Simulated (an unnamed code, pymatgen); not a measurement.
# Powder indexing, worked

The list is the powder pattern of one crystalline phase, taken with Mo Kα (mean) X-rays, λ = 0.71073 Å. It contains Au, Mo and Al. Its calculated density is 7.03 g/cm³.

Simulated with pymatgen: kinematic powder X-ray diffraction, neutral independent atoms without anomalous dispersion, Lorentz-polarisation factor of an unpolarised beam without monochromator; isotropic B of 0.29 Å² (Au), 0.36 Å² (Mo) and 0.7 Å² (Al). Listed are lines of intensity 0.5 or more between 1° and 30°.

```
2θ (°)   d (Å)      I
 6.410  6.3558   19.4
11.401  3.5776   82.0
12.841  3.1779   15.7
14.588  2.7990  100.0
15.494  2.6363   43.3
16.782  2.4352   33.7
19.312  2.1186   19.7
19.481  2.1005   13.3
20.174  2.0290   48.4
21.979  1.8642   32.0
22.917  1.7888    4.5
24.826  1.6532   21.5
24.853  1.6514   19.9
25.144  1.6326   15.5
25.536  1.6079   10.0
25.847  1.5890    0.9
26.481  1.5516   38.1
29.419  1.3995   22.2
29.533  1.3943    8.0
```

**Task.** Index the lines, give the cell and say what the absences tell of the space group.

The lines index on tetragonal axes, where 1/d² = (h² + k²)/a² + l²/c². Least squares over the listed lines gives 1/a² = 0.071940 and 1/c² = 0.006189 Å⁻².

| 2θ (°) | 1/d² obs | hkl | 1/d² calc |
| --- | --- | --- | --- |
| 6.410 | 0.02475 | 002 | 0.02475 |
| 11.401 | 0.07813 | 101 | 0.07813 |
| 12.841 | 0.09902 | 004 | 0.09902 |
| 14.588 | 0.12764 | 103 | 0.12764 |
| 15.494 | 0.14389 | 110 | 0.14388 |
| 16.782 | 0.16863 | 112 | 0.16864 |
| 19.312 | 0.22278 | 006 | 0.22279 |
| 19.481 | 0.22666 | 105 | 0.22666 |
| 20.174 | 0.24291 | 114 | 0.24290 |
| 21.979 | 0.28776 | 200 | 0.28776 |
| 22.917 | 0.31251 | 202 | 0.31252 |
| 24.826 | 0.36589 | 211 | 0.36589 |
| 24.853 | 0.36668 | 116 | 0.36667 |
| 25.144 | 0.37517 | 107 | 0.37518 |
| 25.536 | 0.38677 | 204 | 0.38678 |
| 25.847 | 0.39608 | 008 | 0.39607 |
| 26.481 | 0.41540 | 213 | 0.41540 |
| 29.419 | 0.51055 | 206 | 0.51055 |
| 29.533 | 0.51443 | 215 | 0.51442 |

Cell: a = 3.7283 Å, c = 12.7116 Å; volume 176.7 Å³.

All indices obey h+k+l=2n, so the lattice is body-centred (I). The space group sets no further condition on zones or rows. Absences alone leave I4, I-4, I4/m, I422, I4mm, I-4m2, I-42m and I4/mmm; intensities must choose among them.

The cell's mass is ρV/1.6605 = 748 u, which 2 × Al3MoAu (373.85 u each) matches.

Structure used (Al3MoAu, I4mm (no. 107)):

| site | atom | x | y | z |
| --- | --- | --- | --- | --- |
| 2a | Au | 1/2 | 1/2 | 0.1256 |
| 2a | Mo | 1/2 | 1/2 | 0.4398 |
| 4b | Al | 0 | 1/2 | 0.2741 |
| 2a | Al | 0 | 0 | 0.4289 |

A made-up structure: cell and coordinates come from a PBE relaxation of a made-up starting structure.

Wall times of the underlying runs (Al3MoAu), all on 4 threads of Arm Neoverse V1, shared host:

| program | run | level | atoms | k-mesh | cutoff | wall time |
| --- | --- | --- | --- | --- | --- | --- |
| pymatgen | X-ray powder pattern | – | – | – | – | 1.4 s |
| unnamed code | cell relaxation | PBE | 5 | 9×9×9 | 420 eV | 54 s |

[Logs are printed without paths, hosts, clocks, repeated set-up lines and the standing remarks that a program may print on its own settings, such as how far it seeks lower states.]

[A formula made up here can match a known compound.]
